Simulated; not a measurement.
# S on Ta(100): change of the work function, part 4 of 5

How does S on the bridge site change the work function of Ta(100) as the layer fills?

Plane-wave DFT, PBE, built-in PAW.

So far, work function, upper face (eV): step 2 (the clean slab) 3.77; step 3 (21 atoms, coverage 0.25 ML, cell 2x2) 4.54; step 4 (22 atoms, coverage 0.5 ML, cell 2x2) 5.24; step 5 (6 atoms, coverage 1 ML, cell 1x1) 5.79.

### Step 7. The slab at 0.25 ML, atoms frozen

This step: plane-wave DFT, PBE, built-in PAW.

System of this step: Ta20S (S/Ta(100)). The cell holds 21 atoms: 20 Ta and 1 S. Its edges and angles: a = 6.620 Å, b = 6.620 Å, c = 26.821 Å, α = 90.0°, β = 90.0°, γ = 90.0°. Vacuum lies along c.

To see where the charge goes, the covered slab, the bare substrate and the adsorbate layer are each run at the same frozen positions and on the same grid.

Contents of input.yaml:

```yaml
crystal:
  lattice:
    - [6.62, 0.0, 0.0]
    - [0.0, 6.62, 0.0]
    - [0.0, 0.0, 26.8213948339]
  atoms:
    - { symbol: Ta, position: [0.0, 0.0, 0.3355530186] }
    - { symbol: Ta, position: [0.25, 0.25, 0.3972574904] }
    - { symbol: Ta, position: [-0.0023364927, 0.0, 0.459067245] }
    - { symbol: Ta, position: [0.25, 0.2464845475, 0.5207716213] }
    - { symbol: Ta, position: [0.0180730272, 0.0, 0.5845054658] }
    - { symbol: Ta, position: [0.0, 0.5, 0.3355530186] }
    - { symbol: Ta, position: [0.25, 0.75, 0.3972574904] }
    - { symbol: Ta, position: [-0.0026013893, 0.5, 0.4596061335] }
    - { symbol: Ta, position: [0.25, 0.7535154525, 0.5207716213] }
    - { symbol: Ta, position: [0.0067789373, 0.5, 0.5738987919] }
    - { symbol: Ta, position: [0.5, 0.0, 0.3355530186] }
    - { symbol: Ta, position: [0.75, 0.25, 0.3972574904] }
    - { symbol: Ta, position: [0.5023364927, 0.0, 0.459067245] }
    - { symbol: Ta, position: [0.75, 0.2473432666, 0.5240182883] }
    - { symbol: Ta, position: [0.4819269728, 0.0, 0.5845054658] }
    - { symbol: Ta, position: [0.5, 0.5, 0.3355530186] }
    - { symbol: Ta, position: [0.75, 0.75, 0.3972574904] }
    - { symbol: Ta, position: [0.5026013893, 0.5, 0.4596061335] }
    - { symbol: Ta, position: [0.75, 0.7526567334, 0.5240182883] }
    - { symbol: Ta, position: [0.4932210627, 0.5, 0.5738987919] }
    - { symbol: S, position: [0.25, 0.0, 0.6536027532] }
kpoints:
  mp_grid: { grid: [5, 5, 1] }
hamiltonian:
  xc: pbe
scf:
  occupations: { method: fermi_dirac, width: 0.1 }
  convergence: { dr2_threshold: 1.0e-08 }
efield:
  axis: 3
  dipole_correction: true
  ramp_position: 0.97
  ramp_width: 0.06
output:
  write_potential: true
  write_density: true
  volumetric_format: npy
```

On the command line:

```bash
dft run input.yaml --threads 4 --pin off --max-ram 12288MiB --backend cpu --events-out ev --progress --plain --runs-dir out
```

Numbers of over 12 decimals in the logs are rounded to 6 here.

Output:

```text
[...]
Crystal: 21 atoms, lattice volume = 1175.432 Å³
Basis set: ecut = 420 eV, 22897 PW (Γ)
Bands: 160, of which v1, the nominal top of the filled ones, is band 133 counted from 1 (132 counted from 0)
Symmetry: 4 space group operations
[...]
k-points: 9 of 25
[...]
SCF iter   1: F=—  HF=-199536.092912 eV  |F-HF|=—  |Δ(HF+E_count)|=         —  Δρ=6.67e-3  dr2=7.18e0  ethr=1.77e-3  p=-0.194 e·Å  D=-2.99e-2 V/Å  ΔV_dip=0.80 eV  dr2_dipole=1.49e-2  V_vac-E_F(+/−)=4.90/4.10 eV  ⟨swp⟩=13.0  Hψ=7620  notcnv=0
[...]
SCF iter  10: F=-199535.775005 eV  HF=-199535.775005 eV  |F-HF|=6.11e-10  |Δ(HF+E_count)|=   9.37e-9  Δρ=2.82e-7  dr2=1.88e-9  ethr=3.76e-12  p=-0.135 e·Å  D=-2.08e-2 V/Å  ΔV_dip=0.56 eV  dr2_dipole=4.16e-11  V_vac-E_F(+/−)=4.54/3.98 eV  ⟨swp⟩=11.1  Hψ=4443  notcnv=0
SCF 1 converged in 10 iterations: F = -199535.775005 eV  dr2 = 1.88e-9
[...]
SCF converged after 10 iterations
Free energy (F): -199535.775005 eV
[...]
Internal energy: -199535.124082 eV  (E = F + TS)
E sigma→0 (E₀):  -199535.449544 eV
Entropy (-TS):   -0.650923 eV (-30.996 meV/atom)
Fermi energy:    3.163505 eV
Dipole field:    D = -0.020832 V/Å  (p = -0.135325 e·Å, saw-weighted, corrected)
Work function:   Φ+ = 4.5384 eV   Φ− = 3.9796 eV
[...]
--- Band table (eV; the first three rows and the last of 9) ---
  k-point 0: bands = [... 129 lower, 3.0762, 3.1895, 3.3415, 3.6401, 3.6477, 3.6644, 3.7031, 3.8570, ... 23 higher]
  k-point 1: bands = [... 129 lower, 3.0339, 3.1087, 3.3776, 3.3827, 3.4071, 3.4581, 3.5467, 3.6804, ... 23 higher]
  k-point 2: bands = [... 129 lower, 2.8815, 2.9601, 3.0571, 3.0998, 3.2804, 3.2824, 3.3981, 3.5155, ... 23 higher]
  k-point 8: bands = [... 129 lower, 2.4194, 2.4305, 2.4841, 2.5364, 2.6391, 2.7371, 3.0207, 3.5422, ... 23 higher]
```

The job ended after 91 s (4 threads of Arm Neoverse V1, shared host; peak memory 4.2 GiB; 6 min of CPU time).

This step gave:

```yaml
energy_at_zero_smearing: -199535.4495 eV
work_function_upper_face: 4.538 eV
dipole_along_the_normal: -0.1353 e·Å
step_between_the_vacuum_levels: 0.5588 eV
```

The work function of the upper face is 4.54 eV.

### Step 8. The substrate of the 0.25 ML cell alone

System of this step: S/Ta(100), substrate alone, atoms held. The cell holds 20 atoms: 20 Ta. Its edges and angles: a = 6.620 Å, b = 6.620 Å, c = 26.821 Å, α = 90.0°, β = 90.0°, γ = 90.0°. Vacuum lies along c.

The second part, atoms unmoved.

input.yaml, as its differences from that of step 7:

```diff
@@ -26,3 +26,2 @@
     - { symbol: Ta, position: [0.4932210627, 0.5, 0.5738987919] }
-    - { symbol: S, position: [0.25, 0.0, 0.6536027532] }
 kpoints:
```

Output:

```text
[...]
Crystal: 20 atoms, lattice volume = 1175.432 Å³
Basis set: ecut = 420 eV, 22897 PW (Γ)
Bands: 156, of which v1, the nominal top of the filled ones, is band 130 counted from 1 (129 counted from 0)
Symmetry: 4 space group operations
[...]
k-points: 9 of 25
[...]
SCF iter   1: F=—  HF=-198630.988849 eV  |F-HF|=—  |Δ(HF+E_count)|=         —  Δρ=7.32e-3  dr2=9.04e0  ethr=1.77e-3  p=-0.006 e·Å  D=-9.16e-4 V/Å  ΔV_dip=0.02 eV  dr2_dipole=1.04e-1  V_vac-E_F(+/−)=4.09/4.07 eV  ⟨swp⟩=13.2  Hψ=7232  notcnv=0
[...]
SCF iter  10: F=-198630.634692 eV  HF=-198630.634692 eV  |F-HF|=3.87e-9  |Δ(HF+E_count)|=   1.34e-8  Δρ=4.28e-7  dr2=3.11e-9  ethr=3.85e-12  p=0.034 e·Å  D=5.21e-3 V/Å  ΔV_dip=-0.14 eV  dr2_dipole=3.67e-12  V_vac-E_F(+/−)=3.82/3.96 eV  ⟨swp⟩=12.8  Hψ=4682  notcnv=0
SCF 1 converged in 10 iterations: F = -198630.634692 eV  dr2 = 3.11e-9
[...]
SCF converged after 10 iterations
Free energy (F): -198630.634692 eV
[...]
Internal energy: -198629.968490 eV  (E = F + TS)
E sigma→0 (E₀):  -198630.301591 eV
Entropy (-TS):   -0.666203 eV (-33.310 meV/atom)
Fermi energy:    3.259003 eV
Dipole field:    D = 0.005213 V/Å  (p = 0.033862 e·Å, saw-weighted, corrected)
Work function:   Φ+ = 3.8198 eV   Φ− = 3.9596 eV
[...]
--- Band table (eV; the first three rows and the last of 9) ---
  k-point 0: bands = [... 126 lower, 3.1982, 3.2649, 3.2765, 3.7101, 3.7185, 3.7200, 3.7662, 3.7807, ... 22 higher]
  k-point 1: bands = [... 126 lower, 3.1704, 3.2117, 3.3820, 3.4306, 3.5099, 3.5113, 3.6150, 3.7639, ... 22 higher]
  k-point 2: bands = [... 126 lower, 2.9719, 3.0348, 3.1497, 3.1649, 3.3528, 3.4588, 3.4643, 3.5778, ... 22 higher]
  k-point 8: bands = [... 126 lower, 2.4618, 2.5053, 2.5831, 2.5947, 2.7418, 3.0405, 3.3411, 3.6109, ... 22 higher]
```

Run time: 88 s. Hardware: 4 threads; peak memory 4 GiB; 5.8 min of CPU time.

Numbers from this step:

| Property | Result |
| --- | --- |
| energy at zero smearing | -198630.3016 eV |
| work function, upper face | 3.820 eV |
| work function, lower face | 3.960 eV |
| dipole along the normal | 0.03386 e·Å |
| step between the vacuum levels | -0.1398 eV |

The work function of the upper face is 3.82 eV.

### Step 9. The adsorbate layer of the 0.25 ML cell alone

System of this step: S/Ta(100), adsorbate layer alone, atoms held. The cell holds 1 atom: 1 S. Its edges and angles: a = 6.620 Å, b = 6.620 Å, c = 26.821 Å, α = 90.0°, β = 90.0°, γ = 90.0°. Vacuum lies along c.

The third part; a free layer of atoms may carry a moment, so spin is on.

input.yaml, the sections that differ from step 8:

```yaml
crystal:
  lattice:
    - [6.62, 0.0, 0.0]
    - [0.0, 6.62, 0.0]
    - [0.0, 0.0, 26.8213948339]
  atoms:
    - { symbol: S, position: [0.25, 0.0, 0.6536027532], spin: 1.0 }
magnetization:
  spin_polarized: true
# kpoints, hamiltonian, scf, efield, output: as in step 8
```

Output:

```text
[...]
Crystal: 1 atoms, lattice volume = 1175.432 Å³
Basis set: ecut = 420 eV, 22897 PW (Γ)
Bands: 8, of which v1, the nominal top of the filled ones, is band 3 counted from 1 (2 counted from 0)
Symmetry: 8 space group operations
k-points: 6 of 25
[...]
Starting moments: Σ|m| = 1 μB on 1 of 1 site
[...]
SCF iter   1: F=—  HF=-898.794485 eV  |F-HF|=—  |Δ(HF+E_count)|=         —  Δρ=3.96e-3 (↑3.96e-3 ↓3.80e-3)  dr2=8.41e-4  dr2_m=1.62e-1  M=1.997 μB ∫|m|=1.999 μB  β_m=1.00  ethr=1.24e-5  p=0.000 e·Å  D=7.55e-10 V/Å  ΔV_dip=-0.00 eV  dr2_dipole=2.81e-12  V_vac-E_F(+/−)=6.63/6.63 eV  ⟨swp⟩=2.7  Hψ=1015  notcnv=0
[...]
spin=Collinear: Resta preconditioning applied to the charge; magnetization (m = ρ↑ − ρ↓) channel mixes plain (no charge-response kernel on spin).
SCF iter   2: F=—  HF=-899.016684 eV  |F-HF|=—  |Δ(HF+E_count)|=   2.22e-1  Δρ=2.92e-4 (↑2.92e-4 ↓9.07e-5)  dr2=1.09e-3  dr2_m=3.70e-4  M=2.000 μB ∫|m|=2.002 μB  β_m=1.00  ethr=1.24e-5  p=0.000 e·Å  D=2.70e-7 V/Å  ΔV_dip=-0.00 eV  dr2_dipole=2.64e-12  V_vac-E_F(+/−)=6.11/6.11 eV  ⟨swp⟩=3.5  Hψ=195  notcnv=0  κ⁻¹=1.0e0(r=1)
[...]
SCF iter  19: F=—  HF=-899.021175 eV  |F-HF|=—  |Δ(HF+E_count)|=   3.66e-5  Δρ=1.90e-5 (↑1.90e-5 ↓8.67e-6)  dr2=1.79e-6  dr2_m=1.45e-6  M=2.000 μB ∫|m|=2.002 μB  β_m=1.20  ethr=3.00e-6  p=0.000 e·Å  D=1.72e-6 V/Å  ΔV_dip=-0.00 eV  dr2_dipole=3.51e-13  V_vac-E_F(+/−)=6.00/6.00 eV  ⟨swp⟩=2.0  Hψ=138  notcnv=0
[...]
spin-set hold released at iteration 19 (site moments' squared step at or under half its running peak, from the soft ceiling on): the magnetisation degrees of freedom join the quasi-Newton model from the next iteration; the mixer history was flushed
SCF iter  20: F=—  HF=-899.021172 eV  |F-HF|=—  |Δ(HF+E_count)|=   2.79e-6  Δρ=9.01e-6 (↑5.62e-6 ↓9.01e-6)  dr2=8.34e-7  dr2_m=3.09e-7  M=2.000 μB ∫|m|=2.002 μB  β_m=1.20  ethr=2.98e-8  p=0.000 e·Å  D=1.62e-6 V/Å  ΔV_dip=-0.00 eV  dr2_dipole=1.02e-12  V_vac-E_F(+/−)=5.99/5.99 eV  ⟨swp⟩=2.5  Hψ=144  notcnv=0  κ⁻¹=1.0e0(r=1)
density mixer auto → broyden: no gap read (density of states about μ 1.47 of a free-electron gas's, 28 screened modes)
SCF iter  21: F=—  HF=-899.021173 eV  |F-HF|=—  |Δ(HF+E_count)|=   8.83e-7  Δρ=7.27e-6 (↑3.44e-6 ↓7.27e-6)  dr2=9.22e-7  dr2_m=9.62e-8  M=2.000 μB ∫|m|=2.002 μB  β_m=1.20  ethr=1.39e-8  p=0.000 e·Å  D=1.48e-6 V/Å  ΔV_dip=-0.00 eV  dr2_dipole=7.37e-13  V_vac-E_F(+/−)=5.99/5.99 eV  ⟨swp⟩=3.0  Hψ=144  notcnv=0  κ⁻¹=3.6e-2(r=2)
[...]
SCF iter  25: F=-899.021174 eV  HF=-899.021174 eV  |F-HF|=6.82e-13  |Δ(HF+E_count)|=   1.03e-9  Δρ=3.36e-8 (↑3.36e-8 ↓2.10e-8)  dr2=1.55e-11  dr2_m=6.38e-12  M=2.000 μB ∫|m|=2.002 μB  ethr=2.19e-11  p=0.000 e·Å  D=9.59e-7 V/Å  ΔV_dip=-0.00 eV  dr2_dipole=2.24e-16  V_vac-E_F(+/−)=5.99/5.99 eV  ⟨swp⟩=1.0  Hψ=287  notcnv=0
SCF 1 converged in 25 iterations: F = -899.021174 eV  dr2 = 1.55e-11
[...]
this state was not tested for a lower state beside it, because the mixer in use, unlike msr1, does not test its closes by its own steps (another_mixer; see scf.mixing.algorithm and scf.lower_state_search)
SCF converged after 25 iterations
an eigenvalue changed by more than its tolerance at an iteration that met the thresholds in force, so the SCF went on 2 times, its first undamped step at iteration 24: the last check found none over its tolerance
Magnetization: 2.0000 μB (4.0000 up, 2.0000 down)
Absolute magnetization: 2.0003 μB (∫|ρ↑−ρ↓|, with the PAW one-centre terms)
[...]
Per-site moments (μB) at R_I (Å): [(1.995722, 2.73075)]
Free energy (F): -899.021174 eV
[...]
Internal energy: -898.869503 eV  (E = F + TS)
E sigma→0 (E₀):  -898.945338 eV
Entropy (-TS):   -0.151670 eV (-151.670 meV/atom)
Fermi energy:    -5.812267 eV
Dipole field:    D = 0.000001 V/Å  (p = 0.000006 e·Å, saw-weighted, corrected)
Work function:   Φ+ = 5.9943 eV   Φ− = 5.9943 eV
[...]
--- Band table (eV; the first three rows and the last of 12) ---
[...]
```

Wall time 8.8 s (4 threads); peak memory 0.99 GiB; 32 s of CPU time.

Numbers from this step:

```yaml
energy_at_zero_smearing: -898.9453 eV
total_moment: 2.000 μB
site_moments: 1.996 μB
work_function_upper_face: 5.994 eV
dipole_along_the_normal: 6.17e-6 e·Å
```

Site moment by atom:

```tsv
atom	site moment (μB)
S1	2.00
```

The free layer carries a moment of 2.0 μB a cell.

### Step 10. Where the charge went at 0.25 ML

This step: plane-wave DFT, PBE, built-in PAW; density difference on adsorption.

The densities of the parts are taken from that of the whole and averaged over planes; the first moment of what is left gives the step in the potential.

This step gave:

| Item | Value |
| --- | --- |
| largest charge moved | -0.002716 e/Å² |
| potential step from the moved charge | 0.6985 eV |

The electron density difference oscillates, so the rows of the table below give means over windows of 1 Å about each position, cut where the curve ends. Its maxima inside the range that stand out by 2 % of the span (Å: e/Å³): 8.9: 2.7e-4, 11.8: 3.8e-4, 13.9: 0.00189, 15.2: 0.00123, 16.8: 0.00566, 18.3: 0.00219. Its minima: 8.5: -2.6e-4, 11.2: -2.0e-4, 12.8: -6.2e-4, 14.6: -0.00155, 16.2: -0.00434, 17.6: -0.00403.

Planar mean, whole system less its parts. The electron density difference by z; means over each step:

z (Å), electron density difference (e/Å³) and a bar from the least value:
```
        4    0.00000 #################
        5    0.00000 #################
        6    0.00000 #################
        7    0.00003 #################
        8   -0.00002 #################
        9    0.00003 #################
       10   -0.00005 #################
       11   -0.00011 ################
       12    0.00002 #################
       13   -0.00025 ###############
       14    0.00075 ######################
       15   -0.00034 ###############
       16   -0.00267 
       17    0.00205 ##############################
       18   -0.00017 ################
       19    0.00071 #####################
       20    0.00003 #################
       21    0.00000 #################
       22    0.00000 #################
       23    0.00000 #################
```

The electrons moved below z oscillates, so the rows of the table below give means over windows of 1 Å about each position, cut where the curve ends. Its maxima inside the range that stand out by 2 % of the span (Å: e/Å²): 8.0: 6.6e-5, 9.2: 6.3e-5, 11.9: 4.1e-6, 14.2: 6.0e-4, 15.3: 1.4e-4, 17.1: 4.4e-5. Its minima: 8.6: -3.6e-5, 11.3: -1.4e-4, 13.3: -4.3e-4, 14.9: -1.9e-4, 16.4: -0.00272, 17.9: -0.00169.

Planar mean, whole system less its parts. The electrons moved below z by z; means over each step:

```tsv
z (Å)	electrons moved below z (e/Å²)
4	-2.3e-7
5	-1.1e-6
6	-3.1e-6
7	8.8e-6
8	4.5e-5
9	1.7e-5
10	-4.4e-6
11	-8.5e-5
12	-5.3e-5
13	-3.2e-4
14	2.7e-4
15	8.4e-6
16	-0.00141
17	-9.0e-4
18	-0.00126
19	-1.9e-4
20	1.0e-6
21	2.1e-6
22	3.8e-7
23	4.5e-8
```

(Part 4 of 5 ends here.)

[Logs are printed without paths, hosts, clocks, repeated set-up lines and the standing remarks that a program may print on its own settings, such as how far it seeks lower states.]

[Hosts, paths, dates, database ids (printed as entryN), source tags and the programs' standing remarks are cut or masked in the printed files.]

[Maps of the electrostatic potential energy from the program leave out the sawtooth potential of an applied field or a dipole correction, so their vacuum need not be flat; planar profiles and work functions include it.]
